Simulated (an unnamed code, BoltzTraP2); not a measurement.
## SrTlBr3 (invented, started as perovskite): deformation potentials from strained cells

Wanted: volume and shear deformation potentials of SrTlBr3 (invented, started as perovskite), with elastic constants from the same runs. The cell was relaxed beforehand at this level; its volume lies 24.2 % under that of the starting entry.

Program: the unnamed code. Level of theory: DFT LDA, scalar-relativistic, plane waves, PAW. Results are calculated unless marked as measured.

### Step 1. Starting point

The structure is cubic, space group Pm-3m (No. 221). The conventional cell has a = 5.726 Å, b = 5.726 Å, c = 5.726 Å, α = 90.00°, β = 90.00°, γ = 90.00°. Nearest to Tl lie 12 Br at 4.05 Å. Nearest to Sr lie 6 Br at 2.86 Å. Nearest to Br lie 2 Sr at 2.86 Å. Farther neighbours and most contacts between anions are not listed.

As a file:

```cif
data_structure
_symmetry_space_group_name_H-M 'P 1'
_symmetry_Int_Tables_number 1
_cell_length_a 5.7258
_cell_length_b 5.7258
_cell_length_c 5.7258
_cell_angle_alpha 90.000
_cell_angle_beta 90.000
_cell_angle_gamma 90.000
_cell_volume 187.72
loop_
_atom_site_label
_atom_site_type_symbol
_atom_site_fract_x
_atom_site_fract_y
_atom_site_fract_z
_atom_site_occupancy
Tl1 Tl 0.00000 0.00000 0.00000 1
Sr2 Sr 0.50000 0.50000 0.50000 1
Br3 Br 0.50000 0.50000 0.00000 1
Br4 Br 0.50000 0.00000 0.50000 1
Br5 Br 0.00000 0.50000 0.50000 1
```

### Step 2. Tighter thresholds

The runs that follow take small differences, which need a base closer to rest than an ordinary relaxation gives.

input.yaml reads:

```yaml
crystal:
  lattice:
    - [5.7258137285, 0.0, 0.0]
    - [0.0, 5.7258137285, 0.0]
    - [0.0, 0.0, 5.7258137285]
  atoms:
    - { symbol: Tl, position: [0.0, 0.0, 0.0] }
    - { symbol: Sr, position: [0.5, 0.5, 0.5] }
    - { symbol: Br, position: [0.5, 0.5, 0.0] }
    - { symbol: Br, position: [0.5, 0.0, 0.5] }
    - { symbol: Br, position: [0.0, 0.5, 0.5] }
kpoints:
  mp_grid: { grid: [4, 4, 4] }
hamiltonian:
  xc: lda
scf:
  occupations: { method: fixed }
output:
  forces: true
  stress: true
  eigenvalues: true
relax:
  adjacent_minimum: "off"
  f_tol: 0.001
  max_steps: 60
  cell: { stress_tol: 0.01 }
```

Started as:

```bash
dft run input.yaml --threads 4 --pin off --max-ram 9216MiB --backend cpu --events-out ev --progress --plain --runs-dir out
```

Numbers of over 12 decimals in the logs are rounded to 6 here.

The log of the run:

```text
Engine: dft, aarch64-unknown-linux-gnu
Pseudopotentials: kind: paw
Pseudopotential: Tl, paw, valence charge 13, recommended cutoff 420 eV (normal), Tl.paw
Pseudopotential: Sr, paw, valence charge 10, recommended cutoff 420 eV (normal), Sr.paw
Pseudopotential: Br, paw, valence charge 7, recommended cutoff 420 eV (normal), Br.paw
Functional definition: SPW92
  exchange = slater_x
[...]
cell:  # Å, volume = 187.6293 Å³
    - [5.724886364595, 0, 0]
    - [0, 5.724886364595, 0.0]
    - [0, 0.0, 5.724886364595]
  atoms:
    - { symbol: Tl, position: [0, 0, 0] }
    - { symbol: Sr, position: [0.500000, 0.500000, 0.500000] }
    - { symbol: Br, position: [0.500000, 0.500000, 0] }
    - { symbol: Br, position: [0.500000, 0, 0.500000] }
    - { symbol: Br, position: [0, 0.500000, 0.500000] }
[key lines of the parts left out:]
SCF converged after 5 iterations
Free energy (F): -22679.435901 eV
Fermi energy:    2.061306 eV
P = ⅓ Tr σ = -0.0071 GPa (-0.071 kbar)
```

The job ended after 2.4 s (4 threads of Arm Neoverse V2, shared host; peak memory 0.46 GiB; 8.4 s of CPU time).

Little changed from the start: no atom moved by 0.005 Å and no cell edge by 0.1 %.

Numbers from this step:

```
free energy                         : -22679.4359 eV
pressure                            : -0.007062 GPa
energy per atom                     : -4535.8872 eV
volume per atom                     : 37.53 Å³
VBM k                               : -0.5, -0.5, -0.5
CBM k                               : 0, 0, -0.5
gap on the ground-state mesh        : 2.960 eV
direct gap on the ground-state mesh : 3.283 eV
```

### Step 3. Curvature at the band edges

The curvature is taken from levels at small steps around each extremum, in 13 directions and at two step lengths.

input.yaml reads:

```yaml
crystal:
  lattice:
    - [5.7248863646, 0.0, 0.0]
    - [0.0, 5.7248863646, 0.0]
    - [0.0, 0.0, 5.7248863646]
  atoms:
    - { symbol: Tl, position: [0.0, 0.0, 0.0] }
    - { symbol: Sr, position: [0.5, 0.5, 0.5] }
    - { symbol: Br, position: [0.5, 0.5, 0.0] }
    - { symbol: Br, position: [0.5, 0.0, 0.5] }
    - { symbol: Br, position: [0.0, 0.5, 0.5] }
kpoints:
  mp_grid: { grid: [4, 4, 4] }
hamiltonian:
  xc: lda
scf:
  occupations: { method: gaussian, width: 0.01 }
  n_extra_bands: 11
output:
  eigenvalues: true
  eigenstates:
    kpoints:
      - [0.0, 0.0, -0.5]
      - [0.007289152, 0.0, -0.5]
      - [0.0, 0.007289152, -0.5]
      - [0.0, 0.0, -0.492710848]
      - [0.005154209, 0.005154209, -0.5]
      - [0.005154209, -0.005154209, -0.5]
      - [0.005154209, 0.0, -0.494845791]
      - [0.005154209, 0.0, -0.505154209]
      [... 151 more points cut here ...]
checkpoint:
  read: start.run
  write: ck
  compress: false
  write_wavefunctions: false
  write_every: 100000
```

The log of the run:

```text
[...]
Crystal: 5 atoms, lattice volume = 187.629 Å³
Basis set: ecut = 420 eV, 3743 PW (Γ)
Bands: 33, of which v1, the nominal top of the filled ones, is band 22 counted from 1 (21 counted from 0)
Symmetry: 48 space group operations
[...]
k-points: 10 of 64
[...]
--- Band table (eV; the first three rows and the last of 10) ---
  k-point 0: bands = [... 18 lower, 1.4869, 1.7904, 1.7904, 1.7904, 6.7053, 6.7053, 6.7053, 7.1276, ... 7 higher]
  k-point 1: bands = [... 18 lower, 1.4238, 1.4272, 1.7421, 1.7421, 5.6726, 6.4080, 6.4080, 7.1870, ... 7 higher]
  k-point 2: bands = [... 18 lower, 1.3634, 1.4260, 1.7387, 1.7387, 5.0213, 6.1998, 6.1998, 7.2512, ... 7 higher]
  k-point 9: bands = [... 18 lower, 0.5087, 2.0613, 2.0613, 2.0613, 6.5676, 6.5676, 6.5676, 8.9905, ... 7 higher]
[key lines of the parts left out:]
SCF converged after 3 iterations
Free energy (F): -22679.435901 eV
Fermi energy:    3.541315 eV
```

Wall time 9.3 s (4 threads); peak memory 0.72 GiB; 36 s of CPU time.

This step gave:

* gap: 2.96 eV
* least direct gap at the extrema: 3.283 eV

Principal masses from central differences at 0.008 and 0.03 1/Å; none where several bands meet, where no mass tensor could be fitted or where the gap at the point is too small for a parabola. Band extrema:

```
      band  point    k1    k2    k3  valleys in the zone  degeneracy  E - E_VBM (eV)  direct gap there (eV)  m1 (m_e)  m2 (m_e)  m3 (m_e)  DOS mass of one valley (m_e)  conductivity mass (m_e)  non-parabolicity (1/eV)
conduction      X     0     0  -0.5                    3           1            2.96                  3.283     0.394      0.52      0.52                         0.474                     0.47                        -
   valence      R  -0.5  -0.5  -0.5                    1           3               0                  4.506         -         -         -                             -                        -                        -
   valence      Γ     0     0     0                    1           3          -0.271                  4.915         -         -         -                             -                        -                        -
```

The refined gap is 2.960 eV, within a few meV of the value on the ground-state mesh. The valence top is threefold here, which spin–orbit coupling would split.

### Step 4. Strained cell: uniform, +0.5 %

Uniform scaling of the cell gives the volume potentials and the stiffness against it.

The cell differs from the one that the last finished run ended in (a 5.725 → 5.754 Å, b 5.725 → 5.754 Å, c 5.725 → 5.754 Å).

input.yaml reads:

```yaml
crystal:
  lattice:
    - [5.7535107964, 0.0, 0.0]
    - [0.0, 5.7535107964, 0.0]
    - [0.0, 0.0, 5.7535107964]
  atoms:
    - { symbol: Tl, position: [0.0, 0.0, 0.0] }
    - { symbol: Sr, position: [0.5, 0.5, 0.5] }
    - { symbol: Br, position: [0.5, 0.5, 0.0] }
    - { symbol: Br, position: [0.5, 0.0, 0.5] }
    - { symbol: Br, position: [0.0, 0.5, 0.5] }
kpoints:
  mp_grid: { grid: [4, 4, 4] }
hamiltonian:
  xc: lda
scf:
  occupations: { method: gaussian, width: 0.01 }
  n_extra_bands: 9
output:
  forces: true
  stress: true
  eigenvalues: true
  eigenstates:
    kpoints: [[0.0, 0.0, 0.5], [0.0, 0.5, 0.0], [0.5, 0.0, 0.0], [0.5, 0.5, 0.5]]
  write_potential: true
  volumetric_format: npy
```

The log of the run:

```text
[...]
Crystal: 5 atoms, lattice volume = 190.458 Å³
Basis set: ecut = 420 eV, 3743 PW (Γ)
Bands: 31, of which v1, the nominal top of the filled ones, is band 22 counted from 1 (21 counted from 0)
Symmetry: 48 space group operations
[...]
k-points: 10 of 64
[...]
k-point 0: bands = [... 18 lower, 1.3816, 1.6632, 1.6632, 1.6632, 6.5376, 6.5376, 6.5376, 7.0160, ... 5 higher]
  k-point 1: bands = [... 18 lower, 1.3145, 1.3206, 1.6174, 1.6174, 5.5286, 6.2522, 6.2522, 7.0745, ... 5 higher]
  k-point 2: bands = [... 18 lower, 1.2621, 1.3067, 1.6157, 1.6157, 4.8936, 6.0496, 6.0496, 7.1377, ... 5 higher]
  k-point 9: bands = [... 18 lower, 0.4140, 1.9405, 1.9405, 1.9405, 6.4021, 6.4021, 6.4021, 8.8358, ... 5 higher]
[key lines of the parts left out:]
SCF converged after 6 iterations
Free energy (F): -22679.432720 eV
Fermi energy:    3.417059 eV
P = ⅓ Tr σ = -0.3526 GPa (-3.526 kbar)
```

The job ended after 1.3 s (4 threads; peak memory 0.45 GiB; 4.6 s of CPU time).

From the run's Fermi level; bands 1 to 22 are filled. Levels at the listed points:

| k1 | k2 | k3 | band 20 (eV) | band 21 (eV) | band 22 (eV) | band 23 (eV) | band 24 (eV) | band 25 (eV) |
| --- | --- | --- | --- | --- | --- | --- | --- | --- |
| 0 | 0 | 0.5 | -2.11 | -1.801 | -1.801 | 1.476 | 2.633 | 2.633 |
| 0 | 0.5 | 0 | -2.11 | -1.801 | -1.801 | 1.476 | 2.633 | 2.633 |
| 0.5 | 0 | 0 | -2.11 | -1.801 | -1.801 | 1.476 | 2.633 | 2.633 |
| 0.5 | 0.5 | 0.5 | -1.476 | -1.476 | -1.476 | 2.985 | 2.985 | 2.985 |

The pressure is -0.35 GPa.

The run ends at a pressure of -0.35 GPa.

### Step 5. Strained cell: uniform, -0.5 %

The opposite sign, so that central differences cancel the even orders.

The cell differs from the one that the last finished run ended in (a 5.754 → 5.696 Å, b 5.754 → 5.696 Å, c 5.754 → 5.696 Å).

Edit input.yaml of step 4 so:

```diff
@@ -2,5 +2,5 @@
   lattice:
-    - [5.7535107964, 0.0, 0.0]
-    - [0.0, 5.7535107964, 0.0]
-    - [0.0, 0.0, 5.7535107964]
+    - [5.6962619328, 0.0, 0.0]
+    - [0.0, 5.6962619328, 0.0]
+    - [0.0, 0.0, 5.6962619328]
   atoms:
```

The log of the run:

```text
[...]
Crystal: 5 atoms, lattice volume = 184.829 Å³
Basis set: ecut = 420 eV, 3695 PW (Γ)
Bands: 31, of which v1, the nominal top of the filled ones, is band 22 counted from 1 (21 counted from 0)
Symmetry: 48 space group operations
[...]
k-points: 10 of 64
[...]
k-point 0: bands = [... 18 lower, 1.5947, 1.9214, 1.9214, 1.9214, 6.8765, 6.8765, 6.8765, 7.2411, ... 5 higher]
  k-point 1: bands = [... 18 lower, 1.5294, 1.5431, 1.8706, 1.8706, 5.8196, 6.5665, 6.5665, 7.3013, ... 5 higher]
  k-point 2: bands = [... 18 lower, 1.4670, 1.5490, 1.8656, 1.8656, 5.1516, 6.3527, 6.3527, 7.3665, ... 5 higher]
  k-point 9: bands = [... 18 lower, 0.6057, 2.1850, 2.1850, 2.1850, 6.7364, 6.7364, 6.7364, 9.1482, ... 5 higher]
[key lines of the parts left out:]
SCF converged after 6 iterations
Free energy (F): -22679.432835 eV
Fermi energy:    3.668303 eV
P = ⅓ Tr σ = 0.3660 GPa (3.660 kbar)
```

It took 1.3 s on 4 threads; peak memory 0.45 GiB; 4.5 s of CPU time.

From the run's Fermi level; bands 1 to 22 are filled. Levels at the listed points:

```
 k1   k2   k3  band 20 (eV)  band 21 (eV)  band 22 (eV)  band 23 (eV)  band 24 (eV)  band 25 (eV)
  0    0  0.5        -2.119        -1.803        -1.803         1.483         2.684         2.684
  0  0.5    0        -2.119        -1.803        -1.803         1.483         2.684         2.684
0.5    0    0        -2.119        -1.803        -1.803         1.483         2.684         2.684
0.5  0.5  0.5        -1.483        -1.483        -1.483         3.068         3.068         3.068
```

The pressure is 0.37 GPa.

The run ends at a pressure of 0.37 GPa.

### Step 6. Strained cell: along z, +0.5 %

A stretch along z lowers the symmetry: it can split degenerate edges and shift valleys on the z axis against those on x and y.

The cell differs from the one that the last finished run ended in (a 5.696 → 5.725 Å, b 5.696 → 5.725 Å, c 5.696 → 5.754 Å).

Edit input.yaml of step 5 so:

```diff
@@ -2,5 +2,5 @@
   lattice:
-    - [5.6962619328, 0.0, 0.0]
-    - [0.0, 5.6962619328, 0.0]
-    - [0.0, 0.0, 5.6962619328]
+    - [5.7248863646, 0.0, 0.0]
+    - [0.0, 5.7248863646, 0.0]
+    - [0.0, 0.0, 5.7535107964]
   atoms:
```

The log of the run:

```text
[...]
Crystal: 5 atoms, lattice volume = 188.567 Å³
Basis set: ecut = 420 eV, 3743 PW (Γ)
Bands: 31, of which v1, the nominal top of the filled ones, is band 22 counted from 1 (21 counted from 0)
Symmetry: 16 space group operations
[...]
k-points: 18 of 64
[...]
k-point 0: bands = [... 18 lower, 1.4530, 1.7429, 1.7502, 1.7502, 6.6422, 6.6527, 6.6527, 7.0902, ... 5 higher]
  k-point 1: bands = [... 18 lower, 1.3879, 1.3880, 1.7050, 1.7050, 5.6271, 6.3623, 6.3623, 7.1478, ... 5 higher]
  k-point 2: bands = [... 18 lower, 1.3299, 1.3803, 1.7021, 1.7021, 4.9863, 6.1590, 6.1590, 7.2096, ... 5 higher]
  k-point 17: bands = [... 18 lower, 0.4853, 2.0175, 2.0175, 2.0271, 6.5106, 6.5130, 6.5130, 8.9361, ... 5 higher]
[key lines of the parts left out:]
SCF converged after 6 iterations
Free energy (F): -22679.435012 eV
Fermi energy:    3.500890 eV
P = ⅓ Tr σ = -0.1236 GPa (-1.236 kbar)
```

Run time: 1.9 s. Hardware: 4 threads; peak memory 0.48 GiB; 7.1 s of CPU time.

From the run's Fermi level; bands 1 to 22 are filled. Levels at the listed points:

| k1 | k2 | k3 | band 20 (eV) | band 21 (eV) | band 22 (eV) | band 23 (eV) | band 24 (eV) | band 25 (eV) |
| --- | --- | --- | --- | --- | --- | --- | --- | --- |
| 0 | 0 | 0.5 | -2.121 | -1.799 | -1.799 | 1.485 | 2.658 | 2.658 |
| 0 | 0.5 | 0 | -2.111 | -1.808 | -1.804 | 1.474 | 2.641 | 2.647 |
| 0.5 | 0 | 0 | -2.111 | -1.808 | -1.804 | 1.474 | 2.641 | 2.647 |
| 0.5 | 0.5 | 0.5 | -1.483 | -1.483 | -1.474 | 3.01 | 3.012 | 3.012 |

At this level the gap is 2.95 eV on the k-mesh of the self-consistent run, which can miss the band edges.

### Step 7. Strained cell: along z, -0.5 %

The opposite sign, so that central differences cancel the even orders.

The cell differs from the one that the last finished run ended in (c 5.754 → 5.696 Å).

Edit input.yaml of step 6 so:

```diff
@@ -4,3 +4,3 @@
     - [0.0, 5.7248863646, 0.0]
-    - [0.0, 0.0, 5.7535107964]
+    - [0.0, 0.0, 5.6962619328]
   atoms:
```

The log of the run:

```text
[...]
Crystal: 5 atoms, lattice volume = 186.691 Å³
Basis set: ecut = 420 eV, 3727 PW (Γ)
Bands: 31, of which v1, the nominal top of the filled ones, is band 22 counted from 1 (21 counted from 0)
Symmetry: 16 space group operations
[...]
k-points: 18 of 64
[...]
k-point 0: bands = [... 18 lower, 1.5256, 1.8311, 1.8311, 1.8392, 6.7586, 6.7586, 6.7693, 7.1651, ... 5 higher]
  k-point 1: bands = [... 18 lower, 1.4599, 1.4671, 1.7797, 1.7797, 5.7185, 6.4542, 6.4542, 7.2267, ... 5 higher]
  k-point 2: bands = [... 18 lower, 1.3972, 1.4723, 1.7759, 1.7759, 5.0566, 6.2409, 6.2409, 7.2934, ... 5 higher]
  k-point 17: bands = [... 18 lower, 0.5492, 2.0958, 2.1054, 2.1054, 6.6229, 6.6229, 6.6250, 9.0373, ... 5 higher]
[key lines of the parts left out:]
SCF converged after 6 iterations
Free energy (F): -22679.435061 eV
Fermi energy:    3.580987 eV
P = ⅓ Tr σ = 0.1159 GPa (1.159 kbar)
```

It took 1.9 s on 4 threads; peak memory 0.48 GiB.

From the run's Fermi level; bands 1 to 22 are filled. Levels at the listed points:

```
 k1   k2   k3  band 20 (eV)  band 21 (eV)  band 22 (eV)  band 23 (eV)  band 24 (eV)  band 25 (eV)
  0    0  0.5        -2.109        -1.805        -1.805         1.476          2.66          2.66
  0  0.5    0        -2.117          -1.8        -1.795         1.488         2.671         2.677
0.5    0    0        -2.117          -1.8        -1.795         1.488         2.671         2.677
0.5  0.5  0.5        -1.485        -1.476        -1.476         3.042         3.042         3.044
```

The run ends at a pressure of 0.12 GPa.

### Step 8. Strained cell: shear along [111], +0.5 %

A shear along [111] gives the trigonal potential and C44.

The cell differs from the one that the last finished run ended in (c 5.696 → 5.725 Å, α 90.0 → 89.4°, β 90.0 → 89.4°, γ 90.0 → 89.4°).

Edit input.yaml of step 7 so:

```diff
@@ -2,5 +2,5 @@
   lattice:
-    - [5.7248863646, 0.0, 0.0]
-    - [0.0, 5.7248863646, 0.0]
-    - [0.0, 0.0, 5.6962619328]
+    - [5.7248863646, 0.0286244318, 0.0286244318]
+    - [0.0286244318, 5.7248863646, 0.0286244318]
+    - [0.0286244318, 0.0286244318, 5.7248863646]
   atoms:
```

The log of the run:

```text
[...]
Crystal: 5 atoms, lattice volume = 187.615 Å³
Basis set: ecut = 420 eV, 3731 PW (Γ)
Bands: 31, of which v1, the nominal top of the filled ones, is band 22 counted from 1 (21 counted from 0)
Symmetry: 12 space group operations
[...]
k-points: 13 of 64
[...]
k-point 0: bands = [... 18 lower, 1.5112, 1.7688, 1.8047, 1.8047, 6.6734, 6.7235, 6.7235, 7.1247, ... 5 higher]
  k-point 1: bands = [... 18 lower, 1.4272, 1.4311, 1.7226, 1.7645, 5.6731, 6.3899, 6.4275, 7.1893, ... 5 higher]
  k-point 2: bands = [... 18 lower, 1.3641, 1.4270, 1.7157, 1.7639, 5.0216, 6.1778, 6.2225, 7.2544, ... 5 higher]
  k-point 12: bands = [... 18 lower, 0.5094, 2.0566, 2.0659, 2.0659, 6.5347, 6.5865, 6.5865, 8.9780, ... 5 higher]
[key lines of the parts left out:]
SCF converged after 6 iterations
Free energy (F): -22679.435663 eV
Fermi energy:    3.543728 eV
P = ⅓ Tr σ = -0.0066 GPa (-0.066 kbar)
```

It took 1.6 s on 4 threads; peak memory 0.47 GiB; 5.5 s of CPU time.

(Part 1 of 2 ends here.)

[Launcher and loader lines and one remark on files are left out of these logs.]

[Logs are printed without paths, hosts, clocks, repeated set-up lines and the standing remarks that a program may print on its own settings, such as how far it seeks lower states.]

[Hosts, paths, dates, database ids (printed as entryN), source tags and the programs' standing remarks are cut or masked in the printed files.]
